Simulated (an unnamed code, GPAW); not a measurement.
**Ballistic transport through a Ga chain with a Si atom bridging one bond, from relaxation to T(E)**

Wanted: T(E) of a Ga chain with a Si atom bridging one bond at a relaxed geometry in two programs, beside the unrelaxed structure.

Calculated with GPAW 26.7.0 and the unnamed code; unnamed-code plane waves; relaxation of the junction with the lead ends held, in the first sound run; inputs show where later runs differ.

**1. Set-up**

The cell holds 13 atoms: 12 Ga and 1 Si. Its edges and angles: a = 9.000 Å, b = 9.000 Å, c = 30.800 Å, α = 90.0°, β = 90.0°, γ = 90.0°. Regions: left lead, 6 atoms (6 Ga); channel, 1 atom (1 Si); right lead, 6 atoms (6 Ga). Vacuum lies along a and b. The structure is stacked along c, and the current runs across the ab planes.

**2. Relaxation**

Transmission follows bond lengths closely, so the atoms between the held lead ends are relaxed first, from a slightly shaken start that lets symmetry break.

File input.yaml:

```yaml
crystal:
  lattice:
    - [9.0, 0.0, 0.0]
    - [0.0, 9.0, 0.0]
    - [0.0, 0.0, 30.8]
  atoms:
    - { symbol: Ga, position: [0.5, 0.5, 0.0413961039] }
    - { symbol: Ga, position: [0.5, 0.5, 0.1241883117] }
    - { symbol: Ga, position: [0.5, 0.5, 0.2069805195] }
    - { symbol: Ga, position: [0.5, 0.5, 0.2897727273] }
    - { symbol: Ga, position: [0.5060891885, 0.4897388936, 0.3734981143] }
    - { symbol: Ga, position: [0.5002321241, 0.5043941667, 0.4557327558] }
    - { symbol: Si, position: [0.7201518491, 0.5001058125, 0.4994971791] }
    - { symbol: Ga, position: [0.5019349497, 0.5014403562, 0.5442952863] }
    - { symbol: Ga, position: [0.4991756539, 0.5023981356, 0.628121087] }
    - { symbol: Ga, position: [0.5, 0.5, 0.7102272727] }
    - { symbol: Ga, position: [0.5, 0.5, 0.7930194805] }
    - { symbol: Ga, position: [0.5, 0.5, 0.8758116883] }
    - { symbol: Ga, position: [0.5, 0.5, 0.9586038961] }
kpoints:
  mp_grid: { grid: [1, 1, 3] }
hamiltonian:
  xc: pbe
scf:
  occupations: { method: fermi_dirac, width: 0.1 }
relax:
  f_tol: 0.03
  max_steps: 80
  constraints: [{ sites: [0, 1, 2, 3, 9, 10, 11, 12] }]
```

Launch:

```console
$ dft run input.yaml --threads 4 --pin off --max-ram 8192MiB --backend cpu --events-out ev --progress --plain --runs-dir out
```

Numbers of over 12 decimals in the logs are rounded to 6 here.

What it wrote:

```text
Engine: dft, aarch64-unknown-linux-gnu
Pseudopotentials: kind: paw
Pseudopotential: Ga, paw, valence charge 13, recommended cutoff 420 eV (normal), Ga.paw
Pseudopotential: Si, paw, valence charge 4, recommended cutoff 420 eV (normal), Si.paw
Functional definition: PBE
  parameter kappa = 0.804
  parameter beta = 0.066725
  exchange = pbe_x(kappa = kappa, mu = beta*pi^2/3)
  correlation = pbe_c(beta = beta)
Crystal: 13 atoms, lattice volume = 2494.800 Å³
Basis set: ecut = 420 eV, 48675 PW (Γ), exchange–correlation on 128×128×432 points (8 copies of the dense FFT grid, shifted against one another)
Bands: 96, of which v1, the nominal top of the filled ones, is band 80 counted from 1 (79 counted from 0)
Symmetry: 1 space group operations
Space group: P1 (ITA 1), of the structure as read, at distance tolerance 1.4e-4 Å
k-points: 2 of 3 (time reversal used)
Non-local potential: Ga, projectors of the file, l = 0: 2, l = 1: 2, l = 2: 3, l = 3: 1
Non-local potential: Si, projectors of the file, l = 0: 2, l = 1: 2, l = 2: 2
PAW form: soft (Blöchl's): semilocal exchange-correlation on the pseudo side does not see the compensation charge
PAW one-centre angular grid: Ga, 590 points (default); XC on 64 Gauss nodes
PAW one-centre angular grid: Si, 110 points (default); XC on 64 Gauss nodes
Initial density: superposition of atomic densities (neutral atoms: chi_scale 0, normalization atom), corrected by the library's trained network
Initial wavefunctions: pseudopotential atomic-orbital guess
Functional: x = pbe(κ = 0.804, μ = 0.219515), c = pbe(β = 0.066725)
SCF iter   1: F=—  HF=-46015.397674 eV  |F-HF|=—  |Δ(HF+E_count)|=         —  Δρ=1.93e-3  dr2=8.07e-1  ethr=1.77e-3  ⟨swp⟩=6.0  Hψ=662  notcnv=0
preconditioner: auto → LDOS  [metal: Δε(μ)=0.165 eV  Ē_g=13.410 eV  σ=0.100 eV  W_gap=0.34  n_scr=220 (ndim 8)  ℏωp=9.4 eV  f_vac=0.725  D(μ)=22.27/eV (n_scr^D=84)  β→1.0]
SCF iter   2: F=—  HF=-46015.358420 eV  |F-HF|=—  |Δ(HF+E_count)|=   3.93e-2  Δρ=1.14e-3  dr2=1.18e-1  ethr=5.04e-4  ⟨swp⟩=3.0  Hψ=292  notcnv=0
SCF iter   3: F=—  HF=-46015.352318 eV  |F-HF|=—  |Δ(HF+E_count)|=   6.10e-3  Δρ=3.80e-4  dr2=2.17e-2  ethr=7.39e-5  ⟨swp⟩=2.0  Hψ=249  notcnv=0
SCF iter   4: F=—  HF=-46015.351098 eV  |F-HF|=—  |Δ(HF+E_count)|=   1.22e-3  Δρ=1.20e-4  dr2=1.61e-3  ethr=1.36e-5  ⟨swp⟩=2.0  Hψ=228  notcnv=0
SCF iter   5: F=—  HF=-46015.351236 eV  |F-HF|=—  |Δ(HF+E_count)|=   1.38e-4  Δρ=7.22e-5  dr2=4.60e-4  ethr=1.00e-6  ⟨swp⟩=3.0  Hψ=420  notcnv=0
SCF iter   6: F=—  HF=-46015.351187 eV  |F-HF|=—  |Δ(HF+E_count)|=   4.90e-5  Δρ=3.03e-5  dr2=4.87e-5  ethr=2.88e-7  ⟨swp⟩=2.0  Hψ=312  notcnv=0
SCF iter   7: F=-46015.351172 eV  HF=-46015.351180 eV  |F-HF|=8.35e-6  |Δ(HF+E_count)|=   6.96e-6  Δρ=1.18e-5  dr2=1.57e-5  ethr=1.41e-8  ⟨swp⟩=4.0  Hψ=644  notcnv=0
SCF 1 converged in 7 iterations: F = -46015.351172 eV  dr2 = 1.57e-5
  greatest PAW one-centre occupation: 0.995 electrons in one spin orbital (limit 2), on the Ga atom at site 4 (counted from 0), in its partial waves of l = 2
relax step   1: F+E_penalty+E_count = -46015.35117194 eV  Δ(F+E_penalty+E_count) = +0.000e0 eV  max|allowed force component| = 5.925e-1 eV/Å  Δτ_max = 0.0000 Å  (7 SCF iters, dr2 threshold 2.25e-5 eV, accepted)
Initial density: handed on by an earlier stage of this run
Initial wavefunctions: those handed on with the density
iter 1 solved again at ethr=8.96e-5 eV; its pass at ethr=3.10e-3 eV (dr2=1.43e-1 eV) is discarded
SCF iter   1: F=—  HF=-46015.444296 eV  |F-HF|=—  |Δ(HF+E_count)|=         —  Δρ=1.77e-3  dr2=1.48e-1  ethr=8.96e-5  ⟨swp⟩=1.0  Hψ=607  notcnv=0
preconditioner: auto → LDOS  [metal: Δε(μ)=0.140 eV  Ē_g=13.386 eV  σ=0.100 eV  W_gap=0.30  n_scr=220 (ndim 8)  ℏωp=9.4 eV  f_vac=0.729  D(μ)=21.91/eV (n_scr^D=84)  β→1.0]
SCF iter   2: F=—  HF=-46015.427027 eV  |F-HF|=—  |Δ(HF+E_count)|=   1.73e-2  Δρ=7.57e-4  dr2=2.08e-2  ethr=8.96e-5  ⟨swp⟩=2.0  Hψ=288  notcnv=0
SCF iter   3: F=—  HF=-46015.424427 eV  |F-HF|=—  |Δ(HF+E_count)|=   2.60e-3  Δρ=2.46e-4  dr2=5.56e-3  ethr=1.30e-5  ⟨swp⟩=2.0  Hψ=350  notcnv=0
SCF iter   4: F=—  HF=-46015.423978 eV  |F-HF|=—  |Δ(HF+E_count)|=   4.49e-4  Δρ=1.36e-4  dr2=9.52e-4  ethr=3.47e-6  ⟨swp⟩=2.0  Hψ=255  notcnv=0
SCF iter   5: F=—  HF=-46015.423849 eV  |F-HF|=—  |Δ(HF+E_count)|=   1.29e-4  Δρ=6.92e-5  dr2=2.98e-4  ethr=5.95e-7  ⟨swp⟩=2.0  Hψ=353  notcnv=0
SCF iter   6: F=—  HF=-46015.423783 eV  |F-HF|=—  |Δ(HF+E_count)|=   6.64e-5  Δρ=2.32e-5  dr2=5.65e-5  ethr=1.87e-7  ⟨swp⟩=2.0  Hψ=342  notcnv=0
SCF iter   7: F=-46015.423781 eV  HF=-46015.423785 eV  |F-HF|=3.96e-6  |Δ(HF+E_count)|=   2.34e-6  Δρ=9.55e-6  dr2=6.67e-6  ethr=1.37e-8  ⟨swp⟩=4.5  Hψ=576  notcnv=0
SCF 2 converged in 7 iterations: F = -46015.423781 eV  dr2 = 6.67e-6
  greatest PAW one-centre occupation: 0.995 electrons in one spin orbital (limit 2), on the Ga atom at site 8 (counted from 0), in its partial waves of l = 2
relax step   2: F+E_penalty+E_count = -46015.42378098 eV  Δ(F+E_penalty+E_count) = -7.261e-2 eV  max|allowed force component| = 3.442e-1 eV/Å  Δτ_max = 0.1726 Å  (7 SCF iters, dr2 threshold 2.19e-5 eV, accepted)
SCF iter   1: F=—  HF=-46015.493852 eV  |F-HF|=—  |Δ(HF+E_count)|=         —  Δρ=1.05e-3  dr2=4.93e-2  ethr=6.01e-4  ⟨swp⟩=4.5  Hψ=388  notcnv=0
preconditioner: auto → LDOS  [metal: Δε(μ)=0.052 eV  Ē_g=13.418 eV  σ=0.100 eV  W_gap=0.13  n_scr=220 (ndim 8)  ℏωp=9.4 eV  f_vac=0.729  D(μ)=21.20/eV (n_scr^D=84)  β→1.0]
SCF iter   2: F=—  HF=-46015.490629 eV  |F-HF|=—  |Δ(HF+E_count)|=   3.22e-3  Δρ=4.45e-4  dr2=1.43e-2  ethr=3.08e-5  ⟨swp⟩=3.0  Hψ=372  notcnv=0
SCF iter   3: F=—  HF=-46015.489846 eV  |F-HF|=—  |Δ(HF+E_count)|=   7.83e-4  Δρ=1.43e-4  dr2=2.54e-3  ethr=8.97e-6  ⟨swp⟩=2.0  Hψ=347  notcnv=0
SCF iter   4: F=—  HF=-46015.489947 eV  |F-HF|=—  |Δ(HF+E_count)|=   1.00e-4  Δρ=6.77e-5  dr2=3.75e-4  ethr=1.59e-6  ⟨swp⟩=2.0  Hψ=232  notcnv=0
SCF iter   5: F=—  HF=-46015.489914 eV  |F-HF|=—  |Δ(HF+E_count)|=   3.24e-5  Δρ=3.66e-5  dr2=8.04e-5  ethr=2.34e-7  ⟨swp⟩=2.0  Hψ=355  notcnv=0
SCF iter   6: F=—  HF=-46015.489910 eV  |F-HF|=—  |Δ(HF+E_count)|=   3.88e-6  Δρ=2.40e-5  dr2=5.04e-5  ethr=5.02e-8  ⟨swp⟩=2.0  Hψ=344  notcnv=0
SCF iter   7: F=-46015.489900 eV  HF=-46015.489904 eV  |F-HF|=3.99e-6  |Δ(HF+E_count)|=   6.80e-6  Δρ=6.56e-6  dr2=5.71e-6  ethr=4.63e-9  ⟨swp⟩=3.0  Hψ=739  notcnv=0
SCF 3 converged in 7 iterations: F = -46015.489900 eV  dr2 = 5.71e-6
relax step   3: F+E_penalty+E_count = -46015.48989953 eV  Δ(F+E_penalty+E_count) = -6.612e-2 eV  max|allowed force component| = 1.579e-1 eV/Å  Δτ_max = 0.1950 Å  (7 SCF iters, dr2 threshold 7.41e-6 eV, accepted)
[... from here on, the SCF cycles and remarks between the steps are left out ...]
relax step   4: F+E_penalty+E_count = -46015.56116370 eV  Δ(F+E_penalty+E_count) = -7.126e-2 eV  max|allowed force component| = 2.305e-1 eV/Å  Δτ_max = 0.1951 Å  (7 SCF iters, dr2 threshold 5.24e-6 eV, accepted)
relax step   5: F+E_penalty+E_count = -46015.63990643 eV  Δ(F+E_penalty+E_count) = -7.874e-2 eV  max|allowed force component| = 1.816e-1 eV/Å  Δτ_max = 0.1926 Å  (7 SCF iters, dr2 threshold 1.12e-5 eV, accepted)
relax step   6: F+E_penalty+E_count = -46015.71049102 eV  Δ(F+E_penalty+E_count) = -7.058e-2 eV  max|allowed force component| = 1.745e-1 eV/Å  Δτ_max = 0.1995 Å  (6 SCF iters, dr2 threshold 2.05e-5 eV, accepted)
relax step   7: F+E_penalty+E_count = -46015.76687867 eV  Δ(F+E_penalty+E_count) = -5.639e-2 eV  max|allowed force component| = 1.107e-1 eV/Å  Δτ_max = 0.1950 Å  (6 SCF iters, dr2 threshold 1.89e-5 eV, accepted)
relax step   8: F+E_penalty+E_count = -46015.81446891 eV  Δ(F+E_penalty+E_count) = -4.759e-2 eV  max|allowed force component| = 8.304e-2 eV/Å  Δτ_max = 0.1922 Å  (7 SCF iters, dr2 threshold 4.92e-6 eV, accepted)
relax step   9: F+E_penalty+E_count = -46015.85112882 eV  Δ(F+E_penalty+E_count) = -3.666e-2 eV  max|allowed force component| = 6.529e-2 eV/Å  Δτ_max = 0.1917 Å  (8 SCF iters, dr2 threshold 2.77e-6 eV, accepted)
relax step  10: F+E_penalty+E_count = -46015.87123142 eV  Δ(F+E_penalty+E_count) = -2.010e-2 eV  max|allowed force component| = 6.325e-2 eV/Å  Δτ_max = 0.1945 Å  (7 SCF iters, dr2 threshold 2.40e-6 eV, accepted)
relax step  11: F+E_penalty+E_count = -46015.88424563 eV  Δ(F+E_penalty+E_count) = -1.301e-2 eV  max|allowed force component| = 3.389e-2 eV/Å  Δτ_max = 0.1984 Å  (6 SCF iters, dr2 threshold 2.47e-6 eV, accepted)
relax step  12: F+E_penalty+E_count = -46015.89285102 eV  Δ(F+E_penalty+E_count) = -8.605e-3 eV  max|allowed force component| = 3.831e-2 eV/Å  Δτ_max = 0.1918 Å  (8 SCF iters, accepted)
relax step  13: F+E_penalty+E_count = -46015.89829099 eV  Δ(F+E_penalty+E_count) = -5.440e-3 eV  max|allowed force component| = 2.176e-2 eV/Å  Δτ_max = 0.1948 Å  (8 SCF iters, accepted)
relax step  14: F+E_penalty+E_count = -46015.90110777 eV  Δ(F+E_penalty+E_count) = -2.817e-3 eV  max|allowed force component| = 3.235e-2 eV/Å  Δτ_max = 0.1933 Å  (9 SCF iters, accepted)
relax step  15: F+E_penalty+E_count = -46015.90266318 eV  Δ(F+E_penalty+E_count) = -1.555e-3 eV  max|allowed force component| = 3.475e-2 eV/Å  Δτ_max = 0.0827 Å  (8 SCF iters, accepted)
relax step  16: F+E_penalty+E_count = -46015.90381729 eV  Δ(F+E_penalty+E_count) = -1.154e-3 eV  max|allowed force component| = 3.042e-2 eV/Å  Δτ_max = 0.1041 Å  (7 SCF iters, dr2 threshold 1.21e-6 eV, accepted)
SCF iter   1: F=—  HF=-46015.904280 eV  |F-HF|=—  |Δ(HF+E_count)|=         —  Δρ=2.56e-4  dr2=2.97e-3  ethr=1.98e-5  ⟨swp⟩=3.5  Hψ=339  notcnv=0
preconditioner: auto → LDOS  [metal: Δε(μ)=0.112 eV  Ē_g=13.469 eV  σ=0.100 eV  W_gap=0.27  n_scr=220 (ndim 8)  ℏωp=9.4 eV  f_vac=0.726  D(μ)=19.50/eV (n_scr^D=74)  β→1.0]
SCF iter   2: F=—  HF=-46015.904040 eV  |F-HF|=—  |Δ(HF+E_count)|=   2.39e-4  Δρ=1.09e-4  dr2=4.85e-4  ethr=1.85e-6  ⟨swp⟩=2.0  Hψ=353  notcnv=0
SCF iter   3: F=—  HF=-46015.904041 eV  |F-HF|=—  |Δ(HF+E_count)|=   1.37e-7  Δρ=3.45e-5  dr2=6.97e-5  ethr=3.03e-7  ⟨swp⟩=2.0  Hψ=351  notcnv=0
SCF iter   4: F=—  HF=-46015.904182 eV  |F-HF|=—  |Δ(HF+E_count)|=   1.42e-4  Δρ=1.14e-5  dr2=8.15e-6  ethr=4.36e-8  ⟨swp⟩=2.0  Hψ=319  notcnv=0
SCF iter   5: F=—  HF=-46015.904184 eV  |F-HF|=—  |Δ(HF+E_count)|=   1.38e-6  Δρ=7.99e-6  dr2=1.87e-6  ethr=5.09e-9  ⟨swp⟩=2.0  Hψ=295  notcnv=0
SCF iter   6: F=—  HF=-46015.904183 eV  |F-HF|=—  |Δ(HF+E_count)|=   7.46e-7  Δρ=1.84e-6  dr2=2.90e-7  ethr=1.17e-9  ⟨swp⟩=2.0  Hψ=316  notcnv=0
SCF iter   7: F=-46015.904183 eV  HF=-46015.904183 eV  |F-HF|=2.51e-8  |Δ(HF+E_count)|=   7.25e-8  Δρ=8.45e-7  dr2=5.38e-8  ethr=6.25e-11  ⟨swp⟩=4.0  Hψ=575  notcnv=0
SCF 17 converged in 7 iterations: F = -46015.904183 eV  dr2 = 5.38e-8
relax step  17: F+E_penalty+E_count = -46015.90418313 eV  Δ(F+E_penalty+E_count) = -3.658e-4 eV  max|allowed force component| = 2.509e-2 eV/Å  Δτ_max = 0.0521 Å  (7 SCF iters, accepted)
SCF converged after 7 iterations
Free energy (F): -46015.904183 eV
Harris-Foulkes:  -46015.904183 eV  (|F-HF|=2.51e-8)
Internal energy: -46015.279732 eV  (E = F + TS)
E sigma→0 (E₀):  -46015.591958 eV
Entropy (-TS):   -0.624451 eV (-48.035 meV/atom)
Fermi energy:    -2.610344 eV
--- Per-component energies (eV) ---
  E_band       = -2369.127035
  E_kinetic    = 1393.535780
  E_local      = -47168.101647  (includes V_loc(G=0)·N_el)
  E_nonlocal   = 5074.770482
  E_hartree    = 21937.797835
  E_xc         = -867.922302
  E_vxc        = -714.305593  (∫ρ·V_xc dr)
  E_paw        = -24315.594255  (= ΣΔE_a)
  E_vpaw       = -4830.619269  (= ΣTr[D̂ρ^β])
  E_aug_tail   = -0.001385  (compensation charges beyond the density's cutoff)
  E_ewald      = -2069.764241
  E_smearing   = -0.624451  (= −TS)
  E_closure    = -0.000000  (closes the sum)
  Σ components = -46015.904183   (vs F -46015.904183, Δ=0.00e0)
--- Forces (eV/Å), atoms counted from 1 ---
  atom   1  Ga    -0.00832211     0.00159003     0.02765314
  atom   2  Ga    -0.03426462     0.00247120    -0.02582472
  atom   3  Ga     0.18172387    -0.01545480    -0.14663703
  atom   4  Ga    -0.13975042     0.01193760     0.09655124
  atom   5  Ga     0.00229706     0.00016968    -0.00503235
  atom   6  Ga     0.01061407    -0.00092666     0.02508639
  atom   7  Si    -0.01033661     0.00110871    -0.02220610
  atom   8  Ga    -0.00157586     0.00026611    -0.00277674
  atom   9  Ga     0.00176388    -0.00070597     0.00051585
  atom  10  Ga    -0.14139015     0.00990231    -0.09110460
  atom  11  Ga     0.18206012    -0.01273233     0.14577582
  atom  12  Ga    -0.03497221     0.00258106     0.02627497
  atom  13  Ga    -0.00781262    -0.00023083    -0.02827735
  max |Σ_I F_I| component: 3.44e-5 eV/Å
--- Relaxed structure (17 steps of the walk, 17 accepted, 0 SCFs on fresh bases) ---
  F+E_penalty+E_count = -46015.90418313 eV   max|allowed force component| = 2.509e-2 eV/Å
  atoms:
    - { symbol: Ga, position: [0.5, 0.5, 0.041396] }
    - { symbol: Ga, position: [0.5, 0.5, 0.124188] }
    - { symbol: Ga, position: [0.5, 0.5, 0.206981] }
    - { symbol: Ga, position: [0.5, 0.5, 0.2897727273] }
    - { symbol: Ga, position: [0.679225, 0.484733, 0.354867] }
    - { symbol: Ga, position: [0.655638, 0.487672, 0.438578] }
    - { symbol: Si, position: [0.804975, 0.477617, 0.500168] }
    - { symbol: Ga, position: [0.655613, 0.488403, 0.561613] }
    - { symbol: Ga, position: [0.679722, 0.487101, 0.645285] }
    - { symbol: Ga, position: [0.5, 0.5, 0.710227] }
    - { symbol: Ga, position: [0.5, 0.5, 0.793019] }
    - { symbol: Ga, position: [0.5, 0.5, 0.875812] }
    - { symbol: Ga, position: [0.5, 0.5, 0.958604] }
```

Run time: 3.2 min. Hardware: 4 threads of Arm Neoverse V1, shared host; peak memory 2.5 GiB.

Relaxation path:

| step | energy less that of the first step (eV) | largest force component (eV/Å) |
| --- | --- | --- |
| 1 | 0.0000 | 0.5925 |
| 2 | -0.0726 | 0.3442 |
| 3 | -0.1387 | 0.1579 |
| 4 | -0.2100 | 0.2305 |
| 5 | -0.2887 | 0.1816 |
| 6 | -0.3593 | 0.1745 |
| 7 | -0.4157 | 0.1107 |
| 8 | -0.4633 | 0.0830 |
| 9 | -0.5000 | 0.0653 |
| 10 | -0.5201 | 0.0633 |
| 11 | -0.5331 | 0.0339 |
| 12 | -0.5417 | 0.0383 |
| 13 | -0.5471 | 0.0218 |
| 14 | -0.5499 | 0.0323 |
| 15 | -0.5515 | 0.0348 |
| 16 | -0.5526 | 0.0304 |
| 17 | -0.5530 | 0.0251 |

The atoms that moved most (Å):

| atom | dx | dy | dz | length |
| --- | --- | --- | --- | --- |
| Ga9 | 1.625 | -0.138 | 0.529 | 1.714 |
| Ga5 | 1.558 | -0.045 | -0.574 | 1.661 |
| Ga6 | 1.399 | -0.150 | -0.528 | 1.503 |
| Ga8 | 1.383 | -0.117 | 0.533 | 1.487 |
| Si7 | 0.763 | -0.202 | 0.021 | 0.790 |

Final coordinates:

```cif
data_structure
_symmetry_space_group_name_H-M 'P 1'
_symmetry_Int_Tables_number 1
_cell_length_a 9.0000
_cell_length_b 9.0000
_cell_length_c 30.8000
_cell_angle_alpha 90.000
_cell_angle_beta 90.000
_cell_angle_gamma 90.000
_cell_volume 2494.80
loop_
_atom_site_label
_atom_site_type_symbol
_atom_site_fract_x
_atom_site_fract_y
_atom_site_fract_z
_atom_site_occupancy
Ga1 Ga 0.50000 0.50000 0.04140 1
Ga2 Ga 0.50000 0.50000 0.12419 1
Ga3 Ga 0.50000 0.50000 0.20698 1
Ga4 Ga 0.50000 0.50000 0.28977 1
Ga5 Ga 0.67923 0.48473 0.35487 1
Ga6 Ga 0.65564 0.48767 0.43858 1
Si7 Si 0.80497 0.47762 0.50017 1
Ga8 Ga 0.65561 0.48840 0.56161 1
Ga9 Ga 0.67972 0.48710 0.64528 1
Ga10 Ga 0.50000 0.50000 0.71023 1
Ga11 Ga 0.50000 0.50000 0.79302 1
Ga12 Ga 0.50000 0.50000 0.87581 1
Ga13 Ga 0.50000 0.50000 0.95860 1
```

Numbers from this step:

```
free energy         : -46015.9042 eV
smearing term TS    : 0.6245 eV
symmetry operations : 1
```

The relaxation lowered the energy of the cell by 0.553 eV.

(Continued in part 2 of 4.)

[Logs are printed without paths, hosts, clocks, repeated set-up lines and the standing remarks that a program may print on its own settings, such as how far it seeks lower states.]

[Hosts, paths, dates, database ids (printed as entryN), source tags and the programs' standing remarks are cut or masked in the printed files.]
